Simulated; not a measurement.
# Slab bands of 1 layer of Pb on Au(111), part 2 of 3

Wanted: the bands of 1 layer of Pb on Au(111), and its levels against the vacuum.

Plane-wave DFT, LDA, built-in PAW (the session's first sound run).

So far, work function, upper face (eV): step 2 (relaxation) 3.49.

## Step 3: Bands and layer weights

Projections on the atoms tell how each level spreads over the atomic layers. In a slab this thin or layered, weight on the outer layers doesn't make a level a surface state.

input.yaml reads:

```yaml
crystal:
  lattice:
    - [2.8849956672, 0.0, 0.0]
    - [1.4424978336, 2.4984795376, 0.0]
    - [0.0, 0.0, 36.8447127863]
  atoms:
    - { symbol: Au, position: [0.3333333333, 0.3333333333, 0.2467447187] }
    - { symbol: Au, position: [0.6666666667, 0.6666666667, 0.3097488278] }
    - { symbol: Au, position: [0.0, 0.0, 0.372134213] }
    - { symbol: Au, position: [0.3333333333, 0.3333333333, 0.4360671065] }
    - { symbol: Au, position: [0.6666666667, 0.6666666667, 0.5] }
    - { symbol: Au, position: [0.0, 0.0, 0.5639328935] }
    - { symbol: Au, position: [0.3333333333, 0.3333333333, 0.626701144] }
    - { symbol: Au, position: [0.6666666667, 0.6666666667, 0.6903113372] }
    - { symbol: Pb, position: [0.0, 0.0, 0.760355452] }
kpoints:
  mp_grid: { grid: [18, 18, 1] }
  band_path:
    path: [[0, 0, 0], [0.5, 0, 0], [0.66666667, 0.33333333, 0], [0, 0, 0]]
    npoints: 24
hamiltonian:
  xc: lda
scf:
  occupations: { method: fermi_dirac, width: 0.05 }
  convergence: { dr2_threshold: 1.0e-09 }
efield:
  axis: 3
  dipole_correction: true
  ramp_position: 0.97
  ramp_width: 0.06
output:
  fatbands: true
  dos: { projected: true, e_range: [-8, 5] }
  write_potential: true
  write_density: true
  volumetric_format: npy
  elf: true
```

Run with:

```
$ dft run input.yaml --threads 8 --pin off --max-ram 12288MiB --backend cpu --events-out ev --progress --plain --runs-dir out
```

Numbers of over 12 decimals in the logs are rounded to 6 here.

Log:

```text
[...]
Crystal: 9 atoms, lattice volume = 265.580 Å³
Basis set: ecut = 420 eV, 5199 PW (Γ)
Bands: 100, of which v1, the nominal top of the filled ones, is band 83 counted from 1 (82 counted from 0)
Symmetry: 6 space group operations
[...]
k-points: 37 of 324 (time reversal used)
[...]
SCF iter   1: F=—  HF=-114520.531441 eV  |F-HF|=—  |Δ(HF+E_count)|=         —  Δρ=6.88e-3  dr2=2.68e0  ethr=1.77e-3  p=0.044 e·Å  D=2.99e-2 V/Å  ΔV_dip=-1.10 eV  dr2_dipole=2.45e0  V_vac-E_F(+/−)=3.73/4.83 eV  ⟨swp⟩=7.2  Hψ=15550  notcnv=0  defer=169
[...]
SCF iter  11: F=-114520.472215 eV  HF=-114520.472215 eV  |F-HF|=0.00e0  |Δ(HF+E_count)|=  2.04e-10  Δρ=2.10e-7  dr2=3.72e-10  ethr=1.00e-12  p=0.082 e·Å  D=5.62e-2 V/Å  ΔV_dip=-2.07 eV  dr2_dipole=2.00e-11  V_vac-E_F(+/−)=3.49/5.56 eV  ⟨swp⟩=14.1  Hψ=16255  notcnv=0
SCF 1 converged in 11 iterations: F = -114520.472215 eV  dr2 = 3.72e-10
[...]
NSCF: frozen V_eff on 73 k-points
efield: sawtooth ramp at fractional position 0.9700 (kept from the solve that this one continues, or follows in the run), width 0.0600; the density the first Hamiltonian is built on has a dipole p = 0.082 e·Å; the dipole correction subtracts the counter field D = 5.62e-2 V/Å, which shifts the + side's vacuum level by -2.07 eV against the − side's; the planar-averaged density in the ramp window peaks in size at 4.1e-6 e/Å³
[...]
SCF converged after 11 iterations
Free energy (F): -114520.472215 eV
[...]
Internal energy: -114520.444256 eV  (E = F + TS)
E sigma→0 (E₀):  -114520.458236 eV
Entropy (-TS):   -0.027960 eV (-3.107 meV/atom)
Fermi energy:    9.927585 eV
Dipole field:    D = 0.056150 V/Å  (p = 0.082411 e·Å, saw-weighted, corrected)
Work function:   Φ+ = 3.4930 eV   Φ− = 5.5619 eV
[...]
--- Band table (eV; the first three rows and the last of 37) ---
  k-point 0: bands = [... 79 lower, 7.4665, 7.4665, 7.7857, 7.7857, 7.9215, 8.0004, 8.0004, 9.5658, ... 13 higher]
  k-point 1: bands = [... 79 lower, 7.2885, 7.4719, 7.6499, 7.7914, 7.9390, 8.0062, 8.6161, 9.8864, ... 13 higher]
  k-point 2: bands = [... 79 lower, 7.3313, 7.4854, 7.7719, 7.8067, 8.0224, 8.4274, 9.3247, 10.5618, ... 13 higher]
  k-point 36: bands = [... 79 lower, 8.3156, 12.3244, 12.3456, 12.3756, 12.6184, 12.6672, 12.7050, 13.0372, ... 13 higher]
```

Run time: 34 s. Hardware: 8 threads of Intel Xeon Platinum 8488C (Sapphire Rapids), shared host; peak memory 2.4 GiB; 4.5 min of CPU time.

Reading the cycles: dr2 is the Hartree energy of the density residual (eV), the measure of convergence; HF is the Harris–Foulkes estimate of the energy, which meets the free energy F at convergence.

Numbers from this step:

```
energy at zero smearing        : -114520.4582 eV
work function, upper face      : 3.493 eV
work function, lower face      : 5.562 eV
dipole along the normal        : 0.08241 e·Å
step between the vacuum levels : -2.069 eV
```

The density of states has structure finer than the step of the table below, so its rows give means over 0.5 eV, whole bins alone (the curve runs from -8 to 2 eV). Peaks (eV: height): -5.39: 24.9, -4.61: 22.9, -4.51: 30.6, -4.42: 24.3, -4.12: 21.3, -2.20: 22.6, -1.97: 21.9.

The density of states by energy, zero at the Fermi level; means over each step:

energy (eV), density of states (states/eV a cell) and a bar from the least value:
```
     -7.5        3.4 #
     -7.0        7.8 #########
     -6.5       13.3 ##################
     -6.0       11.4 ###############
     -5.5       13.7 ##################
     -5.0       16.6 #######################
     -4.5       20.6 ##############################
     -4.0       15.1 #####################
     -3.5       15.7 ######################
     -3.0       15.4 #####################
     -2.5       14.8 ####################
     -2.0       18.0 ##########################
     -1.5        4.8 ####
     -1.0        2.7 
     -0.5        2.8 
      0.0        2.8 
      0.5        2.9 
      1.0        2.8 
      1.5        2.6
```

Projected DOS per atom over height of the atomic layer and energy from the Fermi level. Layers: Au Au Au Au Au Au Au Au Pb from below.

Ten even steps from '_' (0.10 states/eV) to '@' (2.96 states/eV), each cell a mean:
```
________________..
________________..
________________..
________________..
________________..
________________..
__________________
......__________..
##%%##******==....
%%**++++**####==__
%%++==++++==**==__
##==******++##**__
%%==++++++**++**__
@@********++==**__
**%%%%%%%%@@%%@@..
==++**********@@..
--====++++++++**__
==++============__
::**++++++++**==__
..--==----====--__
__..............__
__________________
```
Columns: height of the atomic layer (Å) from 9.09 to 28.0 (not evenly spaced); rows upwards: energy from the Fermi level (eV) from -7.96 to 1.95.

Shares of the projected weight; 9 atomic layers. Electronic bands along the path, in eV, zero at the Fermi level:

```
  point  band 80  band 81  band 82  band 83  band 84  band 85  band 86  band 87
      Γ    -2.46    -2.46    -2.14    -2.14    -2.01    -1.93    -1.93    -0.36
halfway    -2.40    -2.07    -1.92    -1.84    -1.06    -0.09     0.96     2.10
      M    -0.78    -0.19     0.33     0.72     0.95     1.03     1.08     1.33
halfway     0.92     1.21     1.31     1.46     1.69     2.01     2.18     2.41
      K    -1.61     2.40     2.42     2.45     2.69     2.74     2.78     3.11
halfway    -2.19    -2.11    -2.03    -1.40    -0.55     0.41     1.45     2.46
      Γ    -2.46    -2.46    -2.14    -2.14    -2.01    -1.93    -1.93    -0.36
```

Of the projections kept (top two layers, bottom two layers, interior), the largest for each band there; the rest of the weight can lie on other orbitals:

```
point              band 80        band 81        band 82        band 83                 band 84                 band 85                 band 86                 band 87
    Γ        interior 0.68  interior 0.68  interior 0.69  interior 0.69  bottom two layers 0.38  bottom two layers 0.52  bottom two layers 0.52  bottom two layers 0.59
    M  top two layers 0.63  interior 0.50  interior 0.65  interior 0.71           interior 0.62           interior 0.98           interior 0.63  bottom two layers 0.70
    K  top two layers 0.95  interior 0.47  interior 0.77  interior 0.93  bottom two layers 0.47           interior 0.65           interior 0.75           interior 0.46
    Γ        interior 0.68  interior 0.68  interior 0.69  interior 0.69  bottom two layers 0.38  bottom two layers 0.52  bottom two layers 0.52  bottom two layers 0.59
```

Surface states, by row:

```
point  level (eV from the Fermi level)  share on the top two layers  share on the bottom two layers
    K                           -1.687                       0.9341                         4.33e-5
    K                           -1.612                       0.9516                         8.14e-5
    M                           -2.115                       0.8621                          0.0167
    M                           -1.459                      2.60e-5                          0.9766
    M                          -0.7784                        0.632                          0.2186
```

ELF in the ca plane at fractional y = 0.000, with atoms of Au and Pb within 0.2 Å of it. It is the smooth field of the valence electrons, not physical close to the nuclei.

Ten even steps from '0' (0.00) to '9' (0.72), each cell a mean:
```
22357997532222211223223420036664200000000000
32246775323333222333333443355653100000000000
43223443223454323454432345555431000000000000
53222332224555323455432233443211000000000000
53223333223554323455432334444321000000000000
33235664323443322344333454555542100000000000
22347886432332212233323431146653100000000000
22357997532222111222223420026664200000000000
```
Columns run along c (16.0 Å, from fractional 0.51 to 0.94 of the cell), rows up along a (2.9 Å). Atoms in or near the plane, at fractional coordinates: Au at (0.56, 0.00), Pb at (0.76, 0.00).

Electrostatic potential energy in the ca plane at fractional y = 0.000, with atoms of Au and Pb within 0.2 Å of it. With pseudopotentials it is smooth inside the atoms' cores, unlike the true potential.

Ten even steps from '0' (-34 eV) to '9' (14 eV), each cell a mean:
```
99850000599999999999998302204899999999999999
89973013799888999888998620027999999999999999
78997668998657898756899865578999999999999999
58999899997435898634789988889999999999999999
68998888998546898645799887789999999999999999
88985336898778999877899742248999999999999999
99961001699999999999998401105899999999999999
99840000589999999999998203303899999999999999
```
Columns run along c (16.0 Å, from fractional 0.51 to 0.94 of the cell; values clipped at the 3rd and 97th percentile), rows up along a (2.9 Å). Atoms in or near the plane, at fractional coordinates: Au at (0.56, 0.00), Pb at (0.76, 0.00).

Valence density in the ca plane at fractional y = 0.000, with atoms of Au and Pb within 0.2 Å of it. It is the smooth field of the valence electrons, not physical close to the nuclei.

Values in units of 1e0 e/Å³, 5 rows by 16 columns, each cell a mean:
```
0.2 3.5 6.5 0.4 0.3 0.1 0.2 0.2 1.0 4.9 0.7 0.0 0.0 0.0 0.0 0.0
0.5 0.6 1.0 0.3 0.8 0.3 0.7 0.5 0.3 0.9 0.2 0.0 0.0 0.0 0.0 0.0
0.6 0.2 0.3 0.4 1.4 0.4 1.2 0.7 0.2 0.3 0.1 0.0 0.0 0.0 0.0 0.0
0.4 1.2 2.1 0.3 0.6 0.2 0.5 0.4 0.5 1.7 0.3 0.0 0.0 0.0 0.0 0.0
0.2 4.6 8.5 0.4 0.2 0.1 0.2 0.2 1.3 6.6 0.8 0.0 0.0 0.0 0.0 0.0
```
Columns run along c (16.0 Å, from fractional 0.51 to 0.94 of the cell), rows up along a (2.9 Å). Atoms in or near the plane, at fractional coordinates: Au at (0.56, 0.00), Pb at (0.76, 0.00).

The work function of the upper face is 3.49 eV.

## Step 4: With spin-orbit coupling

This step: plane-wave DFT, PBE, fully relativistic PAW with spin-orbit coupling.

Heavy atoms split their bands by spin-orbit coupling, so the bands are run again with fully relativistic files.

input.yaml, the sections that differ from step 3:

```yaml
hamiltonian:
  xc: pbe
  pseudopotentials: { kind: paw_fr }
magnetization:
  noncollinear: true
  spin_orbit: true
scf:
  occupations: { method: fermi_dirac, width: 0.05 }
  convergence: { dr2_threshold: 1.0e-08 }
output:
  fatbands: true
  write_potential: true
  write_density: true
  volumetric_format: npy
kpoints:
  mp_grid: { grid: [18, 18, 1] }
  band_path:
    path: [[0, 0, 0], [0.5, 0, 0], [0.66666667, 0.33333333, 0], [0, 0, 0]]
    npoints: 14
# crystal, efield: as in step 3
```

Log:

```text
[...]
non-collinear run that drives no moment, with spin-orbit: no starting moment large enough to seed its density (crystal.atoms[].spin), no starting occupations that ask for one, no magnetisation constraint and no magnetic field, so the semilocal B_xc is pinned to zero
Crystal: 9 atoms, lattice volume = 265.580 Å³
Basis set: ecut = 420 eV, 5199 PW (Γ)
Bands: 200, of which v1, the nominal top of the filled ones, is band 166 counted from 1 (165 counted from 0)
Symmetry: 6 space group operations + 6 with time reversal
[...]
k-points: 37 of 324 (time reversal used)
Projection manifold: j_resolved (fully-relativistic pseudo-atomic orbitals)
[...]
SCF iter   1: F=—  HF=-117440.276995 eV  |F-HF|=—  |Δ(HF+E_count)|=         —  Δρ=5.31e-2  dr2=1.73e1  dr2_m=0.00e0 (ungated)  ethr=3.10e-3  |M|=0.00e0 ∫|m|=0.00e0 μB  |m|>n=0.0e0 m-floor=0.0e0 τ_xc=0.0e0  β_m=1.00  p=0.000 e·Å  D=1.17e-7 V/Å  ΔV_dip=-0.00 eV  dr2_dipole=2.62e0  V_vac-E_F(+/−)=4.04/4.04 eV  ⟨swp⟩=8.7  Hψ=39016  notcnv=0  defer=601
[...]
spin=Noncollinear: LDOS preconditioning applied to the charge; magnetization (m_x, m_y, m_z) channels mix plain (no charge-response kernel on spin).
SCF iter   2: F=—  HF=-117439.928846 eV  |F-HF|=—  |Δ(HF+E_count)|=   3.48e-1  Δρ=4.99e-2  dr2=8.25e0  dr2_m=0.00e0 (ungated)  ethr=3.10e-3  |M|=0.00e0 ∫|m|=0.00e0 μB  |m|>n=0.0e0 m-floor=0.0e0 τ_xc=0.0e0  β_m=0.77  p=0.073 e·Å  D=5.00e-2 V/Å  ΔV_dip=-1.84 eV  dr2_dipole=9.53e-1  V_vac-E_F(+/−)=3.29/5.14 eV  ⟨swp⟩=2.8  Hψ=14834  notcnv=0  defer=895
[...]
SCF iter  11: F=-117437.812855 eV  HF=-117437.812855 eV  |F-HF|=1.62e-9  |Δ(HF+E_count)|=   3.62e-9  Δρ=6.30e-7  dr2=2.44e-9  dr2_m=0.00e0 (ungated)  ethr=6.02e-12  |M|=0.00e0 ∫|m|=0.00e0 μB  |m|>n=0.0e0 m-floor=0.0e0 τ_xc=0.0e0  p=0.077 e·Å  D=5.26e-2 V/Å  ΔV_dip=-1.94 eV  dr2_dipole=3.29e-11  V_vac-E_F(+/−)=3.24/5.18 eV  ⟨swp⟩=3.3  Hψ=15876  notcnv=0
SCF 1 converged in 11 iterations: F = -117437.812855 eV  dr2 = 2.44e-9
[...]
SCF converged after 11 iterations
Magnetization: |M| = 0.0000 μB,  M = (+0.0000, +0.0000, +0.0000) μB
Absolute magnetization: 0.0000 μB (∫|m|)
  site 0: m = (+0.0000, +0.0000, +0.0000) μB, |m| = 0.0000 μB  (R = 1.18 Å)
  site 1: m = (+0.0000, +0.0000, +0.0000) μB, |m| = 0.0000 μB  (R = 1.17 Å)
  site 2: m = (+0.0000, +0.0000, +0.0000) μB, |m| = 0.0000 μB  (R = 1.17 Å)
  site 3: m = (+0.0000, +0.0000, +0.0000) μB, |m| = 0.0000 μB  (R = 1.19 Å)
  site 4: m = (+0.0000, +0.0000, +0.0000) μB, |m| = 0.0000 μB  (R = 1.19 Å)
  site 5: m = (+0.0000, +0.0000, +0.0000) μB, |m| = 0.0000 μB  (R = 1.18 Å)
  site 6: m = (+0.0000, +0.0000, +0.0000) μB, |m| = 0.0000 μB  (R = 1.18 Å)
  site 7: m = (+0.0000, +0.0000, +0.0000) μB, |m| = 0.0000 μB  (R = 1.19 Å)
  site 8: m = (+0.0000, +0.0000, +0.0000) μB, |m| = 0.0000 μB  (R = 1.19 Å)
Free energy (F): -117437.812855 eV
[...]
Internal energy: -117437.785952 eV  (E = F + TS)
E sigma→0 (E₀):  -117437.799403 eV
Entropy (-TS):   -0.026902 eV (-2.989 meV/atom)
Fermi energy:    10.319645 eV
Dipole field:    D = 0.052656 V/Å  (p = 0.077283 e·Å, saw-weighted, corrected)
Work function:   Φ+ = 3.2392 eV   Φ− = 5.1793 eV
[...]
--- Band table (eV; the first three rows and the last of 37) ---
  k-point 0: bands = [... 162 lower, 7.9200, 7.9200, 8.2047, 8.2047, 8.4115, 8.4115, 8.4953, 8.4953, ... 30 higher]
  k-point 1: bands = [... 162 lower, 8.0022, 8.0357, 8.2197, 8.2548, 8.3823, 8.4089, 8.5658, 8.6074, ... 30 higher]
  k-point 2: bands = [... 162 lower, 8.1302, 8.1541, 8.2995, 8.3280, 8.4049, 8.4869, 8.9046, 8.9321, ... 30 higher]
  k-point 36: bands = [... 162 lower, 12.7473, 12.7869, 12.7925, 12.8012, 12.9572, 13.0435, 13.0515, 13.1107, ... 30 higher]
```

Run time: 3.5 min. Hardware: 8 threads; peak memory 8.1 GiB; 27 min of CPU time.

This step gave:

```
energy at zero smearing        : -117437.7994 eV
work function, upper face      : 3.239 eV
work function, lower face      : 5.179 eV
dipole along the normal        : 0.07728 e·Å
step between the vacuum levels : -1.940 eV
```

Shares of the projected weight; 9 atomic layers. Electronic bands along the path, in eV, zero at the Fermi level:

```
  point  band 164  band 165  band 166  band 167  band 168  band 169  band 170  band 171
      Γ     -2.40     -2.12     -2.12     -1.91     -1.91     -1.82     -1.82     -1.63
halfway     -1.90     -1.73     -1.71     -1.00     -0.99     -0.07     -0.07      0.94
      M      0.26      0.66      0.66      0.83      0.83      0.95      0.95      1.02
halfway      1.27      1.43      1.44      1.64      1.66      1.91      1.95      2.13
      K      2.47      2.47      2.48      2.64      2.72      2.73      2.79      2.82
halfway     -1.88     -1.32     -1.30     -0.53     -0.50      0.40      0.43      1.40
      Γ     -2.40     -2.12     -2.12     -1.91     -1.91     -1.82     -1.82     -1.63
```

Of the projections kept (top two layers, bottom two layers, interior), the largest for each band there; the rest of the weight can lie on other orbitals:

```
point       band 164       band 165       band 166                band 167                band 168       band 169       band 170                band 171
    Γ  interior 0.90  interior 0.70  interior 0.70  bottom two layers 0.51  bottom two layers 0.51  interior 0.71  interior 0.71  bottom two layers 0.56
    M  interior 0.61  interior 0.69  interior 0.69           interior 0.59           interior 0.59  interior 0.92  interior 0.92           interior 0.71
    K  interior 0.88  interior 0.78  interior 0.93           interior 0.49  bottom two layers 0.45  interior 0.72  interior 0.66           interior 0.47
    Γ  interior 0.90  interior 0.70  interior 0.70  bottom two layers 0.51  bottom two layers 0.51  interior 0.71  interior 0.71  bottom two layers 0.56
```

Surface states, by row:

```
point  level (eV from the Fermi level)  share on the top two layers  share on the bottom two layers
    Γ                           -2.462                      0.09625                          0.6811
    Γ                           -2.462                      0.09625                          0.6811
    K                           -2.858                      1.51e-5                          0.9919
    K                           -1.893                       0.8838                        0.001661
    K                           -1.223                       0.9879                               0
    K                          -0.9897                       0.9786                               0
```

The work function of the upper face is 3.24 eV.

(Continued in part 3 of 3.)

[Logs are printed without paths, hosts, clocks, repeated set-up lines and the standing remarks that a program may print on its own settings, such as how far it seeks lower states.]

[Hosts, paths, dates, database ids (printed as entryN), source tags and the programs' standing remarks are cut or masked in the printed files.]

[Maps of the electrostatic potential energy from the program leave out the sawtooth potential of an applied field or a dipole correction, so their vacuum need not be flat; planar profiles and work functions include it.]

[The density of states shown here was stored with 400 of the rows of the run's finer table, so its peaks can read low, often by over a quarter, or be missed, and its means over a window can be off by a tenth or more.]
